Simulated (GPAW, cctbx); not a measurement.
# CrCu2Se4: deformation density and structure factors from DFT

Aim: compute the bonding part of the density of CrCu2Se4, find which reflections carry it, and see how it biases an ordinary refinement.

The start was made by putting kin elements into a known structure type; the compound need not exist, or be stable, in this form. All numbers below are calculated.

## Step 1: Find the equilibrium geometry

The density hangs on the geometry, so cell and atoms are relaxed first, with the symmetry held. The cutoff is set higher than for the density because stress converges slowly with plane waves.

Settings: GPAW 26.7.0, PBE, 570 eV, 3×3×3 k-points, Fermi–Dirac width 0.05 eV, spin-polarised, BFGS to 0.03 eV/Å.

```text
cell
1.0
     5.396000000    0.000000000    0.000000000
     0.000000000    5.396000000    0.000000000
    -2.698000000   -2.698000000    5.455000000
Se Cu Cr
4 2 1
Direct
0.103600000 0.103600000 0.738200000
0.634600000 0.634600000 0.738200000
0.896400000 0.365400000 0.261800000
0.365400000 0.896400000 0.261800000
0.000000000 0.500000000 0.000000000
0.500000000 0.000000000 0.000000000
0.000000000 0.000000000 0.000000000
```

```console
$ OMP_NUM_THREADS=1 mpirun -n 4 gpaw python run.py > gpaw.log
```

```text
BFGS:    0      -32.645556        0.172570
BFGS:    1      -32.646757        0.170100
BFGS:    2      -32.667874        0.116293
BFGS:    3      -32.669019        0.095812
...
BFGS:   10      -32.672863        0.083139
BFGS:   11      -32.673527        0.074028
BFGS:   12      -32.677230        0.020853
cell  5.4615 5.4615 6.8127  113.63 113.63 90.00
volume 167.407 A^3, largest force 0.008 eV/A, largest stress 0.14 GPa
```

After 12 steps the volume has changed by +5.4 % and the energy by -0.032 eV; the largest stress left is 0.14 GPa. It took 5 min on 4 cores of Arm Neoverse V1 (shared host), peak memory 1.7 GiB.

Relaxed structure: I-42m (no. 121), a = 5.4615 Å, b = 5.4615 Å, c = 11.2247 Å, α = 90.00°, β = 90.00°, γ = 90.00°.

| atom | mult. | x | y | z |
| --- | --- | --- | --- | --- |
| Se1 | 8 | 0.2675 | 0.7325 | 0.3741 |
| Cu1 | 4 | 1/2 | 0 | 0 |
| Cr1 | 2 | 0 | 0 | 0 |

## Step 2: The all-electron density

X-rays see the whole electron density, so the PAW density is rebuilt with its core regions. Subtracting spherical free atoms from the same code cancels the cores and leaves the deformation density Δρ, the part due to bonding.

Settings: PBE, 450 eV, 4×4×4 k-points, Fermi–Dirac width 0.05 eV, spin-polarised; primitive cell of 7 atoms.

```console
$ OMP_NUM_THREADS=1 mpirun -n 4 gpaw python run.py > gpaw.log
```

```text
|iter:   1|       0s |  -43.850921 | +0.24 |       |  +2.9824|
|iter:   2|       3s |  -33.163025 | -0.46 | -0.56 |  +2.9001|
|iter:   3|       6s |  -32.644219 | -2.12 | -0.90 |  +2.7825|
...
|iter:  17|      50s |  -32.558472c| -6.97 | -4.23c|  +0.0009|
|iter:  18|      53s |  -32.558472c| -7.26 | -4.59c|  +0.0001|
|iter:  19|      56s |  -32.558473c| -7.73c| -4.85c|  -0.0002|
```

```text
gpts.py:43: UserWarning: Initial realspace grid (27,27,35) inconsistent with symmetries.
gpts.py:43: UserWarning: Initial realspace grid (27,27,35) inconsistent with symmetries.
gpts.py:43: UserWarning: Initial realspace grid (27,27,35) inconsistent with symmetries.
gpts.py:43: UserWarning: Initial realspace grid (27,27,35) inconsistent with symmetries.
gpts.py:70: UserWarning: Using symmetrized grid: (35,35,35).
gpts.py:70: UserWarning: Using symmetrized grid: (35,35,35).
gpts.py:70: UserWarning: Using symmetrized grid: (35,35,35).
gpts.py:70: UserWarning: Using symmetrized grid: (35,35,35).
grid (70, 70, 70)  electrons 218.000  moved by bonding 1.505 e
deformation density beyond 0.5 A of the nuclei: max 0.158, min -0.388 e/A^3
atom        x       y       z   Voronoi charge  moment
Se1    0.6416  0.1066  0.7483     -0.087       0.00
Se2    0.1066  0.6416  0.7483     -0.087       0.00
Se3    0.8934  0.8934  0.2517     -0.087       0.00
Se4    0.3584  0.3584  0.2517     -0.087       0.00
Cu5    0.5000  0.0000  0.0000      0.106       0.00
Cu6    0.0000  0.5000  0.0000      0.106       0.00
Cr7    0.0000  0.0000  0.0000      0.135      -0.00
mean inner potential of superposed free atoms 13.466 V
total magnetic moment -0.000 muB
```

Deformation density in a plane through the shortest contact of the Se atom at the origin, in 0.01 e/Å³ (clipped at ±99); x from -1.6 to 3.9 Å, y from 2.4 down to -2.4 Å:

```text
 -1  -1   0   0  -2 -10   .   . -14   2   7   3  -2   .   2   2
 -1  -1   0   0  -1 -13   .   . -13   3   7  -1   .   .   .   0
  0   0   0   1   2  -1  -8 -11  -3   5   8   5  -4  -6  -4  -2
  0   0   0   2   6   7   6   4   4   5   7  12  14   8   3   0
 -1  -1   0   2   3   3   6   8   5  -3  -6   6  12   9   4   1
 -1  -1   0   1   .  -5  -3  10   8 -10 -49   .  -5  -2   0   0
 -1  -1   1   3   .   .  -5  13  14  -4   .   .  16  -6  -3  -1
 -1  -1   1   3   .  -4  -1  11   9  -4  21   . -19  -5  -1  -1
 -1  -1  -1   0  -1  -2   1   4   2  -4  -7  -9  -5   1   2   1
 -1  -1  -1  -1  -1  -1   0   1   0  -2  -3   0   3   4   2   0
 -1  -1  -1  -1  -1  -1  -1   0  -1  -1  -1   1   2  -1 -10  -7
 -1  -1  -1  -1  -1  -1  -1  -1  -1  -1  -1   0   0  -7   .   .
 -1  -1  -1  -1   0   0   0  -1  -1  -1  -1   0  -1  -8   .   .
```

Atoms in or within 0.15 Å of the plane: Se (0.0, 0.0), Se (3.2, 2.1), Cu (0.8, 2.3), Cu (3.8, -2.3), Cr (2.3, 0.0) Å. Dots mark points within about 0.45 Å of a nucleus; large values next to them are atomic features.

Se gains most (-0.09 e) and Cr loses most (+0.14 e), as electronegativity suggests. Such charges fall far short of formal ones, since overlapping free atoms already put density on their neighbours. Along the shortest contact from the Se atom at the map's origin, Se–Cr at 2.29 Å, Δρ is +0.15 e/Å³ at the midpoint: a bond charge, the mark of covalency. At the midpoints of other shortest contacts it is +0.07 (Se–Cu, 2.40 Å) and +0.04 (Cu–Cr, 2.73 Å) e/Å³. Point values carry grid noise of about 0.01 e/Å³. The moments given at the start die out. The run needed 19 iterations, 68 s.

## Step 3: From the density to structure factors

The Fourier components of Δρ, added to those of the free atoms, give the static X-ray structure factors; the Mott–Bethe relation turns them into the Fourier components V of the potential that fast electrons feel.

```text
static structure factors of the conventional cell: F in electrons, V (Mott-Bethe) in volts
   h  k  l      d  |F| table  |F| free   |F| DFT   change   |V| free  |V| DFT  change %
   0  0  2  5.6124   151.259   151.054   151.231    0.177     4.300    4.224     -1.8
   1  0  1  4.9110    62.810    62.704    62.840    0.136     2.071    2.027     -2.2
   1  1  0  3.8619    59.970    59.853    59.584   -0.269     0.995    1.050      5.5
   1  1  2  3.1814   235.939   236.016   236.556    0.540     5.722    5.644     -1.4
   1  0  3  3.0867    21.147    20.921    20.440   -0.481     0.736    0.799      8.5
   0  0  4  2.8062    87.680    88.583    89.835    1.252     2.086    1.951     -6.5
   2  0  0  2.7308    81.741    82.665    83.855    1.189     1.918    1.797     -6.3
   2  0  2  2.4555   132.189   131.362   130.260   -1.102     2.934    3.025      3.1
   2  1  1  2.3866    38.300    38.197    38.145   -0.052     0.942    0.953      1.3
   1  1  4  2.2701    58.729    58.299    58.176   -0.124     0.932    0.942      1.0
   1  0  5  2.0764    18.450    18.270    17.713   -0.558     0.544    0.577      6.0
   2  1  3  2.0453    57.660    57.511    57.117   -0.394     1.301    1.326      1.9
   2  0  4  1.9571   312.372   311.497   310.118   -1.379     6.182    6.254      1.2
   2  2  0  1.9309   306.086   305.207   303.948   -1.259     6.016    6.080      1.1
```

The largest X-ray change is -1.38 e on 204, 0.4 % of |F|. For electrons V goes as (Z − F)/g², so a change of F counts against Z − F, which is small at low angle and wherever the atoms' terms cancel: |V| of 103 moves by +8.5 % (0.74 to 0.80 V) against -2.3 % in |F|. The last three rows still change by up to 1.38 e; the table stops while the angles are still low. The tabulated Hartree–Fock atoms differ from the free DFT atoms by up to 0.92 e, so the choice of reference atom matters too.

## Step 4: How cheap can the run be?

Cutoff and k-mesh: one is changed at a time, to find what the result needs.

| run | ΔF 004 (e) | ΔF 200 (e) | ΔF 202 (e) | q(Se) (e) | moved (e) | time |
| --- | --- | --- | --- | --- | --- | --- |
| 450 eV 4×4×4 | +1.252 | +1.189 | -1.102 | -0.087 | 1.505 | 68 s |
| 250 eV 4×4×4 | +1.259 | +1.198 | -1.111 | -0.088 | 1.527 | 25 s |
| 350 eV 4×4×4 | +1.263 | +1.201 | -1.114 | -0.086 | 1.528 | 43 s |
| 750 eV 4×4×4 | +1.251 | +1.186 | -1.099 | -0.086 | 1.502 | 2.2 min |
| 450 eV 2×2×2 | +1.232 | +1.212 | -1.093 | -0.089 | 1.495 | 27 s |
| 450 eV 3×3×3 | +1.264 | +1.191 | -1.108 | -0.087 | 1.509 | 34 s |

Within 0.03 e of the base on all three: 250 eV 4×4×4, 450 eV 2×2×2, 450 eV 3×3×3, 350 eV 4×4×4 and 750 eV 4×4×4; the cheapest takes 0.37 of the base's time. The largest error, 0.023 e, comes with 450 eV 2×2×2. Times are from shared hosts.

## Step 5: What a spherical-atom refinement makes of it

Routine crystallography fits spherical atoms. To see the bias, intensities are simulated from tabulated atoms plus the DFT change ΔF, so that bonding alone can misfit (7704 reflections of the full sphere, merged to the counts below, to 0.45 Å, 1 % proportional noise plus counting noise, assumed isotropic U as listed, Δρ smeared by the mean U) and refined with cctbx over different ranges.

| range | data | R1 | GooF | U Se1 (true 0.0065) | U Cu1 (true 0.0068) | U Cr1 (true 0.0073) | largest shift (Å) | Δρ max, min (e/Å³) |
| --- | --- | --- | --- | --- | --- | --- | --- | --- |
| all data | 1054 | 0.0062 | 1.04 | 0.0065 | 0.0068 | 0.0073 | 0.0001 | 0.24, -0.36 |
| low resolution, d > 0.84 | 176 | 0.0043 | 1.17 | 0.0064 | 0.0067 | 0.0075 | 0.0001 | 0.10, -0.17 |
| high order, d < 0.75 | 814 | 0.0073 | 0.99 | 0.0065 | 0.0068 | 0.0073 | 0.0001 | 0.20, -0.24 |
| occupancies free, d > 0.7 | 295 | 0.0043 | 1.08 | 0.0065 | 0.0067 | 0.0069 | 0.0001 | 0.13, -0.13 |

With all data GooF is 1.04, so at this noise the bonding hardly shows; the top residual peak, near noise level, lies 1.43 Å from Cu and 1.55 Å from Se, between them. No U is off by more than 3 s.u. at low resolution. With Se1 held at 1 and the scale free, the other occupancies refine to Cu1 0.997(0.001) and Cr1 0.988(0.002), on sites that are all full: they absorb part of the misfit, and only ratios to the fixed site mean anything.

## Step 6: Answer

Bonding moves 1.50 e in the primitive cell of CrCu2Se4 and changes the structure factors of the conventional cell in the table above by at most 1.38 e (204, 0.4 %), and among reflections above 2 % of the strongest by up to 3.1 % (105). The shortest bond, Se–Cr, has Δρ = +0.15 e/Å³ at its midpoint, a covalent bond charge. Within 0.03 e of the base on all three: 250 eV 4×4×4, 450 eV 2×2×2, 450 eV 3×3×3, 350 eV 4×4×4 and 750 eV 4×4×4; the cheapest takes 0.37 of the base's time. The largest error, 0.023 e, comes with 450 eV 2×2×2. With all data GooF is 1.04, so at this noise the bonding hardly shows. Limits: static density, frozen cores, no spin–orbit coupling.

[Outputs are excerpts: Python notices, other lines and further rows are left out; steps that failed or that the build refused (PBEsol, TPSS) are not shown.]

[Logs are printed without paths, hosts, clocks, repeated set-up lines and the standing remarks that a program may print on its own settings, such as how far it seeks lower states.]
